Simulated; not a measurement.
Computed results, one entry a study.

```
(CaO)3(YN)1 [001] superlattice, started as rocksalt type: the cell at rest
1.0
     2.39713    2.39713    0.00000
    -2.39713    2.39713    0.00000
     0.00000    0.00000    9.59230
Ca N O Y
3 1 3 1
Direct
  0.00000 0.00000 0.00208
  0.50000 0.50000 0.25000
  0.00000 0.00000 0.49792
  0.00000 0.00000 0.75000
  0.50000 0.50000 0.99937
  0.00000 0.00000 0.25000
  0.50000 0.50000 0.50063
  0.50000 0.50000 0.75000
# method: DFT PBEsol, scalar-relativistic, plane waves, PAW
# program: unnamed code
# settings of one run: cutoff 420 eV, 8×8×4 k-mesh, fixed occupations
# cost: 3 runs, 36 s in all on 8 threads of Arm Neoverse N1, shared host (the runs of this entry)
# notes: The structure was built from a prototype and need not be the compound’s stable phase. The starting cell was built on a prototype and not taken from a measurement, so the phase need not exist.
# space group after relaxation (within 0.01 Å): P4/mmm
# lattice constant a: 3.390 Å
# lattice constant b: 3.390 Å
# lattice constant c: 9.592 Å
# volume per atom: 13.8 Å³
# gap on the k-mesh: 0.861 eV
```

[Logs are printed without paths, hosts, clocks, repeated set-up lines and the standing remarks that a program may print on its own settings, such as how far it seeks lower states.]

[Hosts, paths, dates, database ids (printed as entryN), source tags and the programs' standing remarks are cut or masked in the printed files.]
